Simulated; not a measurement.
# Meshes and cutoff for the phonons of CsAgMoO4 (built on the sites of a database entry of CsLiMoO4), part 2 of 3

Aim: how dense must the meshes and how high the cutoff be for the phonons of CsAgMoO4 (built on the sites of a database entry of CsLiMoO4)?

DFT PBEsol, scalar-relativistic, plane waves, PAW.

So far, highest frequency on the path or at a solved wavevector (cm⁻¹): step 3 (response at finite wavevector) 921; step 5 (another k mesh) 921. The relaxed cell has a = 9.132 Å (conventional setting).

The structure was built from a prototype and need not be the compound's stable phase.

## 6. Another k mesh, k-mesh 6×6×6

The k mesh is changed to 6×6×6 on a small fixed q mesh, to find the coarsest that serves.

input.yaml

```yaml
crystal:
  lattice:
    - [0.0, 4.5658374057, 4.5658374057]
    - [4.5658374057, 0.0, 4.5658374057]
    - [4.5658374057, 4.5658374057, 0.0]
  atoms:
    - { symbol: Cs, position: [0.75, 0.75, 0.75] }
    - { symbol: Ag, position: [0.5, 0.5, 0.5] }
    - { symbol: Mo, position: [0.25, 0.25, 0.25] }
    - { symbol: O, position: [0.9148221723, 0.3617259426, 0.3617259426] }
    - { symbol: O, position: [0.3617259426, 0.3617259426, 0.9148221723] }
    - { symbol: O, position: [0.3617259426, 0.9148221723, 0.3617259426] }
    - { symbol: O, position: [0.3617259426, 0.3617259426, 0.3617259426] }
kpoints:
  mp_grid: { grid: [6, 6, 6] }
hamiltonian:
  xc: pbesol
scf:
  occupations: { method: fixed }
output:
  eigenvalues: true
phonons:
  method: dfpt
  dielectric: true
  rigid_motions: translations
  qmesh: [2, 2, 2]
  temperatures: { t_max: 1000, t_step: 50 }
  qpath:
    path:
      - [[0.0, 0.0, 0.0], [-0.5, -0.5, 0.0], [-0.375, -0.375, 0.25]]
      - [[-0.375, 0.0, 0.375], [0.0, 0.0, 0.0], [0.0, 0.0, 0.5], [-0.5, -0.25, 0.25], [-0.5, -0.5, 0.0]]
    npoints: 10
```

The run is started by

```bash
> dft run input.yaml --threads 8 --pin off --max-ram 14336MiB --backend cpu --events-out ev --progress --plain --runs-dir out
```

Numbers of over 12 decimals in the logs are rounded to 6 here.

What it wrote:

```text
[...]
Crystal: 7 atoms, lattice volume = 190.367 Å³
Basis set: ecut = 420 eV, 3719 PW (Γ), exchange–correlation on 90×90×90 points (8 copies of the dense FFT grid, shifted against one another)
Bands: 40, of which v1, the nominal top of the filled ones, is band 33 counted from 1 (32 counted from 0)
Symmetry: 24 space group operations
[...]
ω (cm⁻¹)  modes    IR ((D/Å)²/amu)
[...]
optical modes at Γ + LO–TO along q̂ = [0.0000, 0.0000, 1.0000]:
      ω (cm⁻¹)  modes    IR ((D/Å)²/amu)
[...]
313.04      1             0.0880
        849.48      2            51.8725
        906.21      1            26.2996
        921.43      1             0.0000
--- Phonons (arbitrary-q DFPT): 3 irreducible q on the 2×2×2 mesh ---
[...]
interpolated dispersion: 63 rows × 21 modes
[...]
[key lines of the parts left out:]
SCF converged after 10 iterations
Free energy (F): -20249.771471 eV
Fermi energy:    2.944226 eV
```

Elapsed: 97 s, on 8 threads of Intel Xeon 6975P-C (Granite Rapids), shared host; peak memory 2.7 GiB.

Frequencies (cm⁻¹) solved at each irreducible wavevector; negative means imaginary. Frequencies by wavevector, by row:

```
q in reciprocal lattice units  star  mode 1  mode 2  mode 3  mode 4  mode 19  mode 20  mode 21
                        0 0 0     1  -102.1  -102.1  -102.1     -28    849.5    849.5    921.4
                     0 0 -0.5     4  -102.5   -88.8   -88.8   -28.4      850      910    918.9
                  0 -0.5 -0.5     3   -93.7   -93.7     -86   -43.1    850.7    912.3    916.1
```

The highest optical mode at the zone centre (no LO-TO term) is 921.4 cm⁻¹, -0.0 cm⁻¹ against the base run.

## 7. Another cutoff, cutoff 170 eV

The cutoff is set to 170 eV on a small fixed q mesh.

Changes to input.yaml since step 6:

```diff
@@ -14,3 +14,3 @@
 kpoints:
-  mp_grid: { grid: [6, 6, 6] }
+  mp_grid: { grid: [4, 4, 4] }
 hamiltonian:
@@ -23,4 +23,2 @@
   method: dfpt
-  dielectric: true
-  rigid_motions: translations
   qmesh: [2, 2, 2]
@@ -32 +30,3 @@
     npoints: 10
+basis:
+  ecutwfc: 170
```

What it wrote:

```text
Warning: basis.ecutwfc = 170 eV is below the records' recommended 420 eV, and the density's cutoff is lower with it unless basis.ecutrho_ratio is high enough to keep the records' density cutoff: compare with a run at a higher cutoff
[...]
Crystal: 7 atoms, lattice volume = 190.367 Å³
Basis set: ecut = 170 eV, 941 PW (Γ), exchange–correlation on 60×60×60 points (8 copies of the dense FFT grid, shifted against one another)
Bands: 40, of which v1, the nominal top of the filled ones, is band 33 counted from 1 (32 counted from 0)
Symmetry: 24 space group operations
k-points: 8 of 64 (time reversal used)
[...]
SCF iter   1: F=—  HF=-20171.461779 eV  |F-HF|=—  |Δ(HF+E_count)|=         —  Δρ=1.94e-1  dr2=4.10e1  ethr=1.77e-3  ⟨swp⟩=5.0  Hψ=1106  notcnv=0  defer=36
[...]
SCF iter  12: F=-20156.031087 eV  HF=-20156.031087 eV  |F-HF|=3.64e-12  |Δ(HF+E_count)|=  7.64e-11  Δρ=3.46e-8  dr2=3.74e-12  ethr=1.00e-12  ⟨swp⟩=12.0  Hψ=1621  notcnv=0
SCF 1 converged in 12 iterations: F = -20156.031087 eV  dr2 = 3.74e-12
[...]
k-points: 18 of 64 (irreducible under 4 space group operations, time reversal used)
[...]
SCF iter   1: F=—  HF=-20156.031095 eV  |F-HF|=—  |Δ(HF+E_count)|=         —  Δρ=3.75e-7  dr2=3.70e-10  ethr=2.05e-7  ⟨swp⟩=3.0  Hψ=4073  notcnv=0  defer=85
eigensolver tolerance schedule: the retry pair's looser diagonalisation over-reported the residual by 365002.29 of it (diagonalisation noise at an unbounded share of the residual, at the tolerance the schedule requests for it); recorded, not acted on — ethr = c·dr2/N_el stays at c = 1.0e-1
[...]
SCF iter   2: F=—  HF=-20156.031087 eV  |F-HF|=—  |Δ(HF+E_count)|=   7.32e-6  Δρ=2.94e-7  dr2=1.91e-10  ethr=1.00e-12  ⟨swp⟩=3.3  Hψ=1672  notcnv=0  defer=69
SCF iter   3: F=-20156.031087 eV  HF=-20156.031087 eV  |F-HF|=4.00e-11  |Δ(HF+E_count)|=  4.00e-11  Δρ=1.52e-7  dr2=4.85e-11  ethr=1.00e-12  ⟨swp⟩=8.8  Hψ=2187  notcnv=0
SCF 2 converged in 3 iterations: F = -20156.031087 eV  dr2 = 4.85e-11
[...]
SCF converged after 12 iterations
Free energy (F): -20156.031087 eV
[...]
Internal energy: -20156.031087 eV  (E = F + TS)
E sigma→0 (E₀):  -20156.031087 eV
Fermi energy:    2.721542 eV
[...]
--- Band table (eV; the first three rows and the last of 8) ---
  k-point 0: bands = [... 29 lower, 1.8050, 1.8535, 1.8535, 1.8535, 5.5994, 6.8863, 6.8863, 8.9356, ... 3 higher]
  k-point 1: bands = [... 29 lower, 1.8857, 1.9648, 2.2296, 2.2296, 6.0059, 7.0113, 7.0113, 8.0222, ... 3 higher]
  k-point 2: bands = [... 29 lower, 1.7267, 2.3034, 2.3034, 2.4926, 6.6334, 7.0084, 7.0084, 7.6048, ... 3 higher]
  k-point 7: bands = [... 29 lower, 2.2224, 2.2741, 2.4820, 2.7215, 6.6823, 6.9239, 7.0789, 8.0014, ... 3 higher]
[...]
ASR residual: 1.700e-1 → 0.000e0 eV/Å²; symmetrization residual: 2.653e-6 eV/Å²
  ASR residual per site (eV/Å²): 2.31e-5 1.70e-1 8.94e-3 4.19e-2 4.19e-2 4.19e-2 4.19e-2
[...]
Unit cell's response to a homogeneous field, on a k mesh of 4×4×4: 1 representative field direction (Σ response iterations 9)
  ε∞ (high-frequency dielectric tensor):
        2.958764     0.000000     0.000000
       -0.000000     2.958764    -0.000000
       -0.000000     0.000000     2.958764
  ε⁰ (static dielectric tensor): not given — the deck does not say what the cell's rigid motions are, and on a molecule in a box or a wire the rigid rotations would enter the sum over the modes at Γ. For a crystal or a slab, whose only rigid motions are the translations, set phonons.rigid_motions: translations.
  Born effective charges Z* (e; rows j = field, columns β = displacement):
    site 0:
         1.28607    0.00000    0.00000
         0.00000    1.28607    0.00000
         0.00000    0.00000    1.28607
    site 1:
         1.63396    0.00000    0.00000
         0.00000    1.63396    0.00000
         0.00000    0.00000    1.63396
    site 2:
         2.13050    0.00000    0.00000
         0.00000    2.13050    0.00000
         0.00000    0.00000    2.13050
    site 3:
        -1.26263    0.80223    0.80223
         0.80223   -1.26263   -0.80223
         0.80223   -0.80223   -1.26263
    site 4:
        -1.26263   -0.80223    0.80223
        -0.80223   -1.26263    0.80223
         0.80223    0.80223   -1.26263
    site 5:
        -1.26263    0.80223   -0.80223
         0.80223   -1.26263    0.80223
        -0.80223    0.80223   -1.26263
    site 6:
        -1.26263   -0.80223   -0.80223
        -0.80223   -1.26263   -0.80223
        -0.80223   -0.80223   -1.26263
  Z* charge neutrality: 3.709e-3 e pre-enforcement
[...]
optical modes at Γ without the LO–TO term, one row a degenerate level:
      ω (cm⁻¹)  modes    IR ((D/Å)²/amu)
       -191.21      3             0.0000
         47.45      3             1.4134
        161.04      3             1.6546
        261.41      2             0.0000
        310.34      3             0.6954
        722.51      3            51.9447
        826.97      1             0.0000
  optical modes at Γ + LO–TO along q̂ = [1.0000, 0.0000, 0.0000]:
      ω (cm⁻¹)  modes    IR ((D/Å)²/amu)
       -191.21      3             0.0000
         47.45      2             0.9423
         60.85      1             0.3098
        161.04      2             1.1030
        166.96      1             0.4738
        261.41      2             0.0000
        310.34      2             0.4636
        311.61      1             0.1893
        722.51      2            34.6298
[...]
optical modes at Γ + LO–TO along q̂ = [0.0000, 1.0000, 0.0000]:
      ω (cm⁻¹)  modes    IR ((D/Å)²/amu)
[...]
826.97      1             0.0000
  optical modes at Γ + LO–TO along q̂ = [0.0000, 0.0000, 1.0000]:
      ω (cm⁻¹)  modes    IR ((D/Å)²/amu)
       -191.21      3             0.0000
         47.45      2             0.9423
         60.85      1             0.3098
        161.04      2             1.1030
        166.96      1             0.4738
        261.41      2             0.0000
        310.34      2             0.4636
        311.61      1             0.1893
        722.51      2            34.6298
        766.91      1            17.5965
        826.97      1             0.0000
--- Phonons (arbitrary-q DFPT): 3 irreducible q on the 2×2×2 mesh ---
[...]
interpolated dispersion: 63 rows × 21 modes
[...]
```

It took 12 s on 8 threads; peak memory 0.76 GiB; 77 s of CPU time.

The run finished; it serves as a test, and its numbers are not taken as the result.

## 8. Another cutoff, cutoff 230 eV

The cutoff is set to 230 eV on a small fixed q mesh.

Changes to input.yaml since step 7:

```diff
@@ -31,2 +31,2 @@
 basis:
-  ecutwfc: 170
+  ecutwfc: 230
```

What it wrote:

```text
[...]
Crystal: 7 atoms, lattice volume = 190.367 Å³
Basis set: ecut = 230 eV, 1459 PW (Γ), exchange–correlation on 64×64×64 points (8 copies of the dense FFT grid, shifted against one another)
Bands: 40, of which v1, the nominal top of the filled ones, is band 33 counted from 1 (32 counted from 0)
Symmetry: 24 space group operations
k-points: 8 of 64 (time reversal used)
[...]
SCF iter   1: F=—  HF=-20234.322172 eV  |F-HF|=—  |Δ(HF+E_count)|=         —  Δρ=6.40e-2  dr2=3.72e0  ethr=1.77e-3  ⟨swp⟩=5.0  Hψ=1200  notcnv=0  defer=35
[...]
SCF iter  14: F=-20233.277812 eV  HF=-20233.277812 eV  |F-HF|=3.64e-12  |Δ(HF+E_count)|=  1.09e-11  Δρ=1.70e-8  dr2=1.20e-12  ethr=1.00e-12  ⟨swp⟩=11.8  Hψ=1543  notcnv=0
SCF 1 converged in 14 iterations: F = -20233.277812 eV  dr2 = 1.20e-12
[...]
k-points: 18 of 64 (irreducible under 4 space group operations, time reversal used)
[...]
SCF iter   3: F=-20233.277812 eV  HF=-20233.277812 eV  |F-HF|=3.64e-12  |Δ(HF+E_count)|=  7.28e-12  Δρ=7.16e-8  dr2=9.48e-12  ethr=1.00e-12  ⟨swp⟩=1.0  Hψ=1464  notcnv=0
SCF 2 converged in 3 iterations: F = -20233.277812 eV  dr2 = 9.48e-12
[...]
SCF converged after 14 iterations
Free energy (F): -20233.277812 eV
[...]
Internal energy: -20233.277812 eV  (E = F + TS)
E sigma→0 (E₀):  -20233.277812 eV
Fermi energy:    2.736965 eV
[...]
--- Band table (eV; the first three rows and the last of 8) ---
  k-point 0: bands = [... 29 lower, 1.6297, 2.0005, 2.0005, 2.0005, 5.7248, 6.8504, 6.8504, 8.6799, ... 3 higher]
  k-point 1: bands = [... 29 lower, 1.6998, 2.3486, 2.3486, 2.4136, 6.1480, 6.7443, 6.7443, 7.9659, ... 3 higher]
  k-point 2: bands = [... 29 lower, 1.7163, 2.6333, 2.6333, 2.7219, 6.6915, 6.7131, 6.7131, 7.5822, ... 3 higher]
  k-point 7: bands = [... 29 lower, 2.3397, 2.5001, 2.6640, 2.6974, 6.4500, 6.6702, 6.9135, 7.8012, ... 3 higher]
[...]
ASR residual: 8.794e-3 → 0.000e0 eV/Å²; symmetrization residual: 3.330e-6 eV/Å²
  ASR residual per site (eV/Å²): 4.11e-5 8.79e-3 1.67e-3 2.09e-3 2.09e-3 2.09e-3 2.09e-3
[...]
ε∞ (high-frequency dielectric tensor):
        2.877292     0.000000    -0.000000
       -0.000000     2.877292     0.000000
        0.000000     0.000000     2.877292
[...]
Born effective charges Z* (e; rows j = field, columns β = displacement):
    site 0:
         1.32037   -0.00000    0.00000
         0.00000    1.32037   -0.00000
        -0.00000   -0.00000    1.32037
    site 1:
         1.22140   -0.00000    0.00000
         0.00000    1.22140   -0.00000
        -0.00000   -0.00000    1.22140
    site 2:
         3.45202   -0.00000    0.00000
         0.00000    3.45202   -0.00000
        -0.00000   -0.00000    3.45202
    site 3:
        -1.49845    0.93246    0.93246
         0.93246   -1.49845   -0.93246
         0.93246   -0.93246   -1.49845
    site 4:
        -1.49845   -0.93246    0.93246
        -0.93246   -1.49845    0.93246
         0.93246    0.93246   -1.49845
    site 5:
        -1.49845    0.93246   -0.93246
         0.93246   -1.49845    0.93246
        -0.93246    0.93246   -1.49845
    site 6:
        -1.49845   -0.93246   -0.93246
        -0.93246   -1.49845   -0.93246
        -0.93246   -0.93246   -1.49845
  Z* charge neutrality: 3.220e-4 e pre-enforcement
[...]
optical modes at Γ without the LO–TO term, one row a degenerate level:
      ω (cm⁻¹)  modes    IR ((D/Å)²/amu)
       -120.86      3             0.0000
         20.54      3             1.5832
        123.09      3             3.0010
        241.79      2             0.0000
        282.52      3             0.3182
        903.50      3            74.5033
        950.31      1             0.0000
  optical modes at Γ + LO–TO along q̂ = [1.0000, 0.0000, 0.0000]:
      ω (cm⁻¹)  modes    IR ((D/Å)²/amu)
       -120.86      3             0.0000
         20.54      2             1.0555
         43.26      1             0.2568
        123.09      2             2.0007
        137.77      1             0.9444
        241.79      2             0.0000
        282.52      2             0.2122
        283.22      1             0.0970
        903.50      2            49.6688
[...]
optical modes at Γ + LO–TO along q̂ = [0.0000, 1.0000, 0.0000]:
      ω (cm⁻¹)  modes    IR ((D/Å)²/amu)
[...]
955.88      1            25.1704
  optical modes at Γ + LO–TO along q̂ = [0.0000, 0.0000, 1.0000]:
      ω (cm⁻¹)  modes    IR ((D/Å)²/amu)
       -120.86      3             0.0000
         20.54      2             1.0555
         43.26      1             0.2568
        123.09      2             2.0007
        137.77      1             0.9444
        241.79      2             0.0000
        282.52      2             0.2122
        283.22      1             0.0970
        903.50      2            49.6688
        950.31      1             0.0000
        955.88      1            25.1704
--- Phonons (arbitrary-q DFPT): 3 irreducible q on the 2×2×2 mesh ---
[...]
interpolated dispersion: 63 rows × 21 modes
[...]
```

Wall time 16 s (8 threads); peak memory 0.9 GiB; 1.7 min of CPU time.

The run finished; it serves as a test, and its numbers are not taken as the result.

(Part 2 of 3 ends here.)

[Logs are printed without paths, hosts, clocks, repeated set-up lines and the standing remarks that a program may print on its own settings, such as how far it seeks lower states.]

[Hosts, paths, dates, database ids (printed as entryN), source tags and the programs' standing remarks are cut or masked in the printed files.]
